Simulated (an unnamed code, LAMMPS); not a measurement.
# Charge trapping in amorphous 28Y2O3-72Al2O3 (mol %) (90 atoms), part 2 of 4

Does an extra electron or hole in amorphous 28Y2O3-72Al2O3 (mol %) (90 atoms) stay spread out, or do the atoms trap it?

unnamed code; Kohn-Sham DFT, RPBE, PAW (set soft_2), plane waves.

The cell: 10 Y, 26 Al and 54 O. The quench rate of 20 K/ps is many orders above laboratory rates. The starting topology of bonds comes from the classical model. Only the Γ point is sampled, in a cell whose shortest periodic width is 10 Å.

So far. Step 2 (Single point at the start): The r.m.s. force at the start is 0.52 eV/Å. Step 3 (Relaxation): The relaxation converged after 9 steps, 1.96 eV below its start, with a largest force component of 0.031 eV/Å.

### 4. Single point at the relaxed geometry

One more single point at the end of the walk gives the fuller output and checks the residual forces.

input.yaml

```yaml
crystal:
  lattice:
    - [10.29549, 0.0, 0.0]
    - [0.0, 10.29549, 0.0]
    - [0.0, 0.0, 10.29549]
  atoms:
    - { symbol: "Y", position: [0.12789, 0.41586, 0.54508] }
    - { symbol: "Y", position: [0.15715, 0.24248, 0.2512] }
    - { symbol: "Y", position: [0.1176, 0.79976, 0.93845] }
    - { symbol: "Y", position: [0.73606, 0.70624, 0.18047] }
    - { symbol: "Y", position: [0.44232, 0.71019, 0.93188] }
    - { symbol: "Y", position: [0.28581, 0.3793, 0.9273] }
    [... 78 atom lines left out ...]
    - { symbol: O, position: [0.36956, 0.09002, 0.4964] }
    - { symbol: O, position: [0.5228, 0.04639, 0.74663] }
    - { symbol: O, position: [0.84772, 0.13708, 0.9617] }
    - { symbol: O, position: [0.70865, 0.15416, 0.26748] }
    - { symbol: O, position: [0.9829, 0.06728, 0.30927] }
    - { symbol: O, position: [0.40058, 0.86202, 0.32392] }
kpoints:
  mp_grid: { grid: [1, 1, 1] }
hamiltonian:
  xc: rpbe
scf:
  occupations: { method: fixed }
output:
  forces: true
  stress: true
  populations: true
  dos:
    method: { smearing: { sigma: 0.15 } }
    de: 0.1
    projected: { site_lists: { Al: [Al], O: [O], "Y": ["Y"] } }
  eigenvalues: true
  write_density: true
  write_potential: true
  volumetric_format: npy
```

Started as:

```console
> dft run input.yaml --threads 4 --pin off --max-ram 8192MiB --backend cpu --events-out ev --progress --plain --runs-dir out
```

Numbers of over 12 decimals in the logs are rounded to 6 here.

The program printed:

```text
[...]
Crystal: 90 atoms, lattice volume = 1091.292 Å³
Basis set: ecut = 420 eV, 21247 PW (Γ), exchange–correlation on 144×144×144 points (8 copies of the dense FFT grid, shifted against one another)
Bands: 346, of which v1, the nominal top of the filled ones, is band 256 counted from 1 (255 counted from 0)
Symmetry: 1 space group operations
[...]
k-points: 1
[...]
SCF iter   1: F=—  HF=-83478.435641 eV  |F-HF|=—  |Δ(HF+E_count)|=         —  Δρ=5.04e-3  dr2=3.04e-1  ethr=1.77e-3  ⟨swp⟩=5.0  Hψ=1183  notcnv=0  defer=87
[...]
SCF iter  10: F=-83478.401577 eV  HF=-83478.401577 eV  |F-HF|=2.62e-8  |Δ(HF+E_count)|=   1.23e-7  Δρ=1.11e-6  dr2=1.47e-8  ethr=1.95e-11  ⟨swp⟩=19.0  Hψ=3001  notcnv=0
SCF 1 converged in 10 iterations: F = -83478.401577 eV  dr2 = 1.47e-8
[...]
SCF converged after 10 iterations
Free energy (F): -83478.401577 eV
[...]
Internal energy: -83478.401577 eV  (E = F + TS)
E sigma→0 (E₀):  -83478.401577 eV
Fermi energy:    6.316770 eV
[...]
--- Forces (eV/Å), atoms counted from 1 ---
  atom   1  Y      0.00397616     0.01442218     0.01963179
  atom   2  Y      0.00060226     0.00904990    -0.00529903
  atom   3  Y      0.00926658     0.00338396    -0.00328615
  atom   4  Y     -0.00371343    -0.00277966    -0.02069103
  atom   5  Y     -0.01833056     0.00278063     0.01054237
  atom   6  Y     -0.01270706     0.01759099     0.01153403
  atom   7  Y     -0.00138569    -0.00633467     0.01833673
  atom   8  Y     -0.01258666    -0.00986505    -0.00819344
  atom   9  Y     -0.00543268     0.00728056    -0.02352069
  atom  10  Y      0.01357589    -0.00409712    -0.00753417
  atom  11  Al     0.00935889     0.00384770    -0.00587656
  atom  12  Al     0.00232876    -0.00290875     0.00667383
  atom  13  Al     0.00135909    -0.00562938     0.01082095
  atom  14  Al    -0.01623348     0.00052375    -0.01428627
[...]
atom  89  O     -0.00154283    -0.00051387     0.00341862
  atom  90  O     -0.00075673     0.00672577     0.00999701
  max |Σ_I F_I| component: 1.42e-4 eV/Å
--- Stress (GPa, compression-positive) ---
        8.881912      -0.223671       1.208637
       -0.223667       6.127638       0.539150
        1.208629       0.539142       6.034249
  P = ⅓ Tr σ = 7.0146 GPa (70.146 kbar)
--- Band table (eV) ---
[...]
--- Löwdin populations: 90 sites ---
  site symbol       q [e]
     0      Y      9.6430
     1      Y      9.6773
     2      Y      9.7248
[...]
89      O      6.8400
  spilling = 0.006637 (of n_electrons = 512.000000)
```

Run time: 5 s. Hardware: 4 threads of AMD EPYC 9R45, shared host; peak memory 1.4 GiB; 18 s of CPU time.

Numbers from this run:

| Quantity | Value |
| --- | --- |
| free energy | -83478.4016 eV |
| free energy per atom | -927.5378 eV/atom |
| SCF cycles | 10 |
| pressure | 7.015 GPa |
| r.m.s. force component | 0.00801 eV/Å |
| longest force | 0.04286 eV/Å |
| Fermi energy | 6.317 eV |
| gap (highest filled to lowest empty level) | 3.948 eV |
| spilling of the projection | 0.006637 |

Löwdin charges by element and coordination (they lack the spilled electrons, 0.038 e an atom on average):

| element | coordination | atoms | mean charge (e) | spread | least | most |
| --- | --- | --- | --- | --- | --- | --- |
| Al | all | 26 | 1.32 | 0.033 | 1.26 | 1.4 |
| Al | 4 | 18 | 1.32 | 0.0336 | 1.26 | 1.4 |
| Al | 5 | 7 | 1.31 | 0.0321 | 1.27 | 1.36 |
| Al | 6 | 1 | 1.30 | 0 | 1.30 | 1.30 |
| O | all | 54 | -0.812 | 0.04 | -0.864 | -0.686 |
| O | 2 | 1 | -0.852 | 0 | -0.852 | -0.852 |
| O | 3 | 38 | -0.818 | 0.0379 | -0.864 | -0.734 |
| O | 4 | 15 | -0.796 | 0.041 | -0.842 | -0.686 |
| Y | all | 10 | 1.30 | 0.0283 | 1.26 | 1.36 |
| Y | 5 | 2 | 1.28 | 0.0115 | 1.26 | 1.29 |
| Y | 6 | 5 | 1.29 | 0.0348 | 1.26 | 1.36 |
| Y | 7 | 2 | 1.31 | 0.0039 | 1.30 | 1.31 |
| Y | 9 | 1 | 1.32 | 0 | 1.32 | 1.32 |

States in the cell by windows of 1 eV, zero at the Fermi level; the larger projections on atomic orbitals stand beside the total:

| from (eV) | to (eV) | total | O p | Al p | O s |
| --- | --- | --- | --- | --- | --- |
| -18 | -17 | 29.6 | 0.2 | 4.1 | 22.3 |
| -17 | -16 | 35.3 | 0.2 | 3.6 | 27.4 |
| -16 | -15 | 24.0 | 0.2 | 1.6 | 17.8 |
| -15 | -14 | 2.0 | 0.0 | 0.0 | 1.6 |
| -14 | -7 | 0.0 | 0.0 | 0.0 | 0.0 |
| -7 | -6 | 9.9 | 7.4 | 0.7 | 0.2 |
| -6 | -5 | 27.5 | 20.7 | 2.1 | 0.7 |
| -5 | -4 | 36.7 | 28.6 | 4.3 | 0.8 |
| -4 | -3 | 48.2 | 39.2 | 4.6 | 0.7 |
| -3 | -2 | 71.4 | 61.2 | 3.4 | 0.7 |
| -2 | -1 | 77.5 | 70.5 | 1.6 | 0.4 |
| -1 | 0 | 50.9 | 47.7 | 0.6 | 0.2 |
| 0 | 1 | 1.8 | 1.7 | 0.0 | 0.0 |
| 1 | 3 | 0.0 | 0.0 | 0.0 | 0.0 |
| 3 | 4 | 1.1 | 0.0 | 0.1 | 0.3 |
| 4 | 5 | 2.0 | 0.1 | 0.1 | 0.3 |

With fixed occupations the program's Fermi level is the highest filled level; weight inside the gap is the broadening of levels at its edges.

Between -26 and -18 eV lie 77 more states.

The levels nearest the highest filled one (over half full), pooled over k-points and spins:

| level less the highest filled one (eV) | occupation |
| --- | --- |
| -0.402 | 2 |
| -0.389 | 2 |
| -0.272 | 2 |
| -0.254 | 2 |
| -0.102 | 2 |
| 0 | 2 |
| 3.95 | 0 |
| 4.98 | 0 |
| 5.09 | 0 |
| 5.37 | 0 |
| 5.43 | 0 |
| 5.57 | 0 |

Electrostatic potential energy in the bc plane at fractional x = 0.104, with atoms of Y and Al and O within 0.2 Å of it. With pseudopotentials it is smooth inside the atoms' cores, unlike the true potential.

Ten even steps from '0' (-41 eV) to '9' (12 eV), each cell a mean:
```
98887202799999999999730003799
87678424899999999998620002789
76667889999999999999741015888
76667999999999999999876568886
78778999999999999999998889975
99999999999999999999999999998
99999999999999999999999999999
99999999999889999999999999999
98889999987656899999999999999
88889999874101589999887889999
88788779861000379998766678999
98884116872000489998677668999
99984015886435789998667668999
99998568998888999998766689999
99999988999976899999875579999
89999877789843599999951038877
78998632478975788778861037666
68997300158999975225787676687
68997410268999862002689986677
79998755689999862002689998666
99999888899999975446899999888
99999999999999998888999999999
99999999999999999999988789999
99999635899999999999864247899
```
Columns run along b (10.3 Å; values clipped at the 3rd and 97th percentile), rows up along c (10.3 Å). Atoms in or near the plane, at fractional coordinates: Y at (0.80, 0.94), Al at (0.94, 0.25), Al at (0.76, 0.49), O at (0.22, 0.97), O at (0.79, 0.33), O at (0.19, 0.49).

Valence density in the bc plane at fractional x = 0.104, with atoms of Y and Al and O within 0.2 Å of it. It is the smooth field of the valence electrons, not physical close to the nuclei.

Ten steps, logarithmic in the rise over the least value, from '_' (0.0 e/Å³) to '@' (6.0 e/Å³), each cell a mean:
```
....::--**@@@@@@**--..________..::------==##%%%%%%**--::..
::::::--++##%%%%++--..__________......::==##%%%%%%##==::::
==--::::==++++==--..__________________..--**##%%##++======
**==--::::::::::..______________________..--==++==--==****
**==--::....________________________________......::==**##
++--::......__________........____________________..--++++
::::........__________....::..______________________..::::
............________..::::::....______________________....
..............____..--++++==::............__________......
......::::--::::..--**##%%##++::::::::::::........::::....
....::--++****==--==##%%%%%%**--::--------::....::----::::
..::--++##@@@@##====##%%%%%%**--::------::......::----::::
....--++%%@@@@##==--==****++--::....::::::....::::::::....
__..::--++####++--::::--====--::........::--====--::....__
......::--====--::..::==**##**==::..__..--++####**==::....
::::::::::--====--::--++##%%##++::....::==##@@@@%%++--::..
::--::::--++**##**==--++**##**==--------==##@@@@%%++--..::
::----::--**##%%##++----========++****++==++**##**==::....
::--::::--++######==::....::::++##%%%%##==--------::......
::::......--++++==--..........==##%%%%##==::....::--------
::....____..::::::......____..--++****++--......::--====--
::..____....::::......________..--====--::......::==++++--
..____..::======--..__________..--====--::::::----======--
......::==##%%##++::..________..--======--==**##**==--::::
```
Columns run along b (10.3 Å), rows up along c (10.3 Å). Atoms in or near the plane, at fractional coordinates: Y at (0.80, 0.94), Al at (0.94, 0.25), Al at (0.76, 0.49), O at (0.22, 0.97), O at (0.79, 0.33), O at (0.19, 0.49).

The highest filled and lowest empty levels differ by 3.95 eV (at Γ alone); a semilocal functional tends to put such gaps too low. In a disordered cell it changes from sample to sample, and tail or defect levels can set it. Mean Löwdin charges: Al +1.32, O -0.81, Y +1.30 e (they miss 0.66 % of the electrons, so they add up to more than the cell's charge).

### 5. An extra electron, atoms held

The electron count changes by one with the atoms held: a vertical process, on a uniform background, with spin and a narrow Fermi–Dirac smearing. Its energy against the neutral cell hangs on the program's zero of potential.

input.yaml

```yaml
crystal:
  lattice:
    - [10.29549, 0.0, 0.0]
    - [0.0, 10.29549, 0.0]
    - [0.0, 0.0, 10.29549]
  atoms:
    [... the 90 atom lines of step 4 ...]
total_charge: -1
kpoints:
  mp_grid: { grid: [1, 1, 1] }
hamiltonian:
  xc: rpbe
scf:
  occupations: { method: fermi_dirac, width: 0.01 }
  lower_state_search: "off"
output:
  forces: true
  stress: true
  populations: intrinsic
  dos:
    method: { smearing: { sigma: 0.15 } }
    de: 0.1
    projected: { site_lists: { Al: [Al], O: [O], "Y": ["Y"] } }
  eigenvalues: true
  write_density: true
  write_potential: true
  volumetric_format: npy
magnetization:
  spin_polarized: true
  initial_magnetization: 1
```

The program printed:

```text
[...]
Crystal: 90 atoms, lattice volume = 1091.292 Å³
Basis set: ecut = 420 eV, 21247 PW (Γ), exchange–correlation on 144×144×144 points (8 copies of the dense FFT grid, shifted against one another)
Bands: 347, of which v1, the nominal top of the filled ones, is band 257 counted from 1 (256 counted from 0)
Symmetry: 1 space group operations
[...]
k-points: 1
[...]
Starting moments: Σ|m| = 1 μB on 90 of 90 sites
[...]
SCF iter   1: F=—  HF=-83509.355931 eV  |F-HF|=—  |Δ(HF+E_count)|=         —  Δρ=4.39e-2 (↑4.39e-2 ↓4.39e-2)  dr2=1.46e2  dr2_m=1.23e-1  M=1.000 μB ∫|m|=1.033 μB  β_m=1.00  ethr=3.10e-3  ⟨swp⟩=6.0  Hψ=2536  notcnv=0  defer=150
[...]
spin=Collinear: Resta preconditioning applied to the charge; magnetization (m = ρ↑ − ρ↓) channel mixes plain (no charge-response kernel on spin).
SCF iter   2: F=—  HF=-83484.633408 eV  |F-HF|=—  |Δ(HF+E_count)|=         —  Δρ=2.55e-2 (↑2.55e-2 ↓2.55e-2)  dr2=6.38e1  dr2_m=1.12e-2  M=1.000 μB ∫|m|=1.078 μB  β_m=0.30  ethr=3.10e-3  ⟨swp⟩=2.5  Hψ=1421  notcnv=0  defer=172
[...]
SCF iter   7: F=—  HF=-83468.108010 eV  |F-HF|=—  |Δ(HF+E_count)|=   6.61e-2  Δρ=1.31e-3 (↑1.31e-3 ↓1.20e-3)  dr2=3.06e-2  dr2_m=9.83e-3  M=0.917 μB ∫|m|=0.993 μB  β_m=0.30  ethr=3.88e-5  ⟨swp⟩=4.5  Hψ=1177  notcnv=0  defer=172
[...]
spin-set hold released at iteration 7 (site moments contracting): the magnetisation degrees of freedom join the quasi-Newton model from the next iteration; the mixer history was flushed
SCF iter   8: F=—  HF=-83468.133310 eV  |F-HF|=—  |Δ(HF+E_count)|=   2.53e-2  Δρ=1.00e-3 (↑1.00e-3 ↓9.11e-4)  dr2=1.96e-2  dr2_m=5.60e-3  M=0.950 μB ∫|m|=1.030 μB  β_m=0.65  ethr=5.97e-6  ⟨swp⟩=3.5  Hψ=1026  notcnv=0  defer=172
[...]
SCF iter  16: F=-83468.187591 eV  HF=-83468.187591 eV  |F-HF|=1.17e-8  |Δ(HF+E_count)|=   1.74e-7  Δρ=5.76e-7 (↑5.76e-7 ↓5.45e-7)  dr2=1.60e-8  dr2_m=2.64e-10  M=0.994 μB ∫|m|=1.112 μB  ethr=1.81e-11  ⟨swp⟩=5.0  Hψ=3591  notcnv=0
SCF 1 converged in 16 iterations: F = -83468.187591 eV  dr2 = 1.60e-8
[...]
SCF converged after 16 iterations
Magnetization: 0.9935 μB (256.9968 up, 256.0032 down)
Absolute magnetization: 1.1146 μB (∫|ρ↑−ρ↓|, with the PAW one-centre terms)
[...]
Per-site moments (μB) at R_I (Å): [(0.00123084, 0.911188), (0.00490733, 0.889529), (0.00156921, 0.914323), (0.00317678, 0.889201), (0.00254317, 0.876832), [...]
Free energy (F): -83468.187591 eV
[...]
Internal energy: -83468.187155 eV  (E = F + TS)
E sigma→0 (E₀):  -83468.187373 eV
Entropy (-TS):   -0.000437 eV (-0.005 meV/atom)
Fermi energy:    10.220117 eV
[...]
--- Forces (eV/Å), atoms counted from 1 ---
  atom   1  Y     -0.03458272    -0.02468034     0.00442064
  atom   2  Y      0.02704581    -0.02379974    -0.01807010
  atom   3  Y     -0.04196991    -0.02586386    -0.05335457
  atom   4  Y      0.07492209    -0.04538524     0.03237765
  atom   5  Y     -0.01717589    -0.00853654    -0.02501660
  atom   6  Y     -0.06088802     0.03918741     0.08302369
  atom   7  Y      0.01272884    -0.00572310    -0.01853153
  atom   8  Y      0.05244324     0.12453193     0.00973359
  atom   9  Y     -0.08456938    -0.04254240    -0.06335009
  atom  10  Y      0.00240595     0.01551346     0.06029128
  atom  11  Al    -0.02874546    -0.01679966    -0.04359832
  atom  12  Al     0.03195429    -0.00875614    -0.00834691
  atom  13  Al    -0.03506173     0.05009219    -0.01255538
  atom  14  Al     0.02464561     0.03448550    -0.00681962
[...]
atom  89  O      0.00202089    -0.01203321    -0.08333527
  atom  90  O      0.00541092    -0.02575044    -0.05064542
  max |Σ_I F_I| component: 1.06e-4 eV/Å
--- Stress (GPa, compression-positive) ---
        8.885141      -0.238952       1.236752
       -0.238948       6.353020       0.478442
        1.236744       0.478434       6.114774
  P = ⅓ Tr σ = 7.1176 GPa (71.176 kbar)
--- Band table (eV) ---
[...]
--- intrinsic populations: 90 sites ---
  site symbol       q [e]    m [muB]
     0      Y      9.6936     0.0340
     1      Y      9.7323     0.0488
     2      Y      9.7710     0.0340
[...]
89      O      6.9020     0.0025
  spilling = 0.000000 (of n_electrons = 513.000000)
```

Run time: 13 s. Hardware: 4 threads; peak memory 2.3 GiB; 48 s of CPU time.

An extra electron, atoms held: the energy stands 10.2 eV above that of the reference, with a moment of 0.99 μB.

The levels nearest the highest filled one (over half full), pooled over k-points and spins:

| level less the highest filled one (eV) | occupation |
| --- | --- |
| -4.01 | 1 |
| -3.91 | 1 |
| -3.91 | 1 |
| 0 | 0.997 |
| 0.115 | 0.003 |
| 1.02 | 0 |
| 1.10 | 0 |
| 1.15 | 0 |

Spin density in the bc plane at fractional x = 0.104, with atoms of Y and Al and O within 0.2 Å of it.

Ten even steps from '_' (-0.18 × 1e-2 e/Å³) to '@' (1.11 × 1e-2 e/Å³), each cell a mean:
```
::::::....++##::....::--------::::::........::::........::
::--::::..::..__....::::------::::::::::....::--::......::
..::::::::........::::::::::::::::::::::::....::..........
....::----::::::::::::::::::::::::::::::::::::............
....::::--::::::::::::::....::::::::::::::::::::::........
....::::::::::::::::::..........::::::::::::::::::::......
..::::::::::::::::::::............::::::::::::::::::......
--==----::::::::::::::............::::::::::----::::::::::
++****==--::::::::::::..............::::::--------::::::--
++####++::......::::....................::--====--::::::--
++##**--..............::::..............::::------::..::--
==++==..--@@--__......::::....................::::::..::--
====::..==@@____................::::::::::......::::::::--
----::......__..::::::..........::::::::::........::::----
--::::......::------::..____....::::::::....::--....::--==
--::........::====--::..______..::::::::....==%%--..::--==
::..........::----::..............::::::..____--....::::--
....................................::::..................
................::..............::::......................
..::::::::::::....................::::....................
..::::::::::::::......::::::::............................
..::::::::::::::::::::::::::::::..........................
..::::::..........::::::----::::::........................
::::::....::::....::::--------::::........................
```
Columns run along b (10.3 Å), rows up along c (10.3 Å). Atoms in or near the plane, at fractional coordinates: Y at (0.80, 0.94), Al at (0.94, 0.25), Al at (0.76, 0.49), O at (0.22, 0.97), O at (0.79, 0.33), O at (0.19, 0.49).

(Continued in part 3 of 4.)

[Logs are printed without paths, hosts, clocks, repeated set-up lines and the standing remarks that a program may print on its own settings, such as how far it seeks lower states.]

[Hosts, paths, dates, database ids (printed as entryN), source tags and the programs' standing remarks are cut or masked in the printed files.]
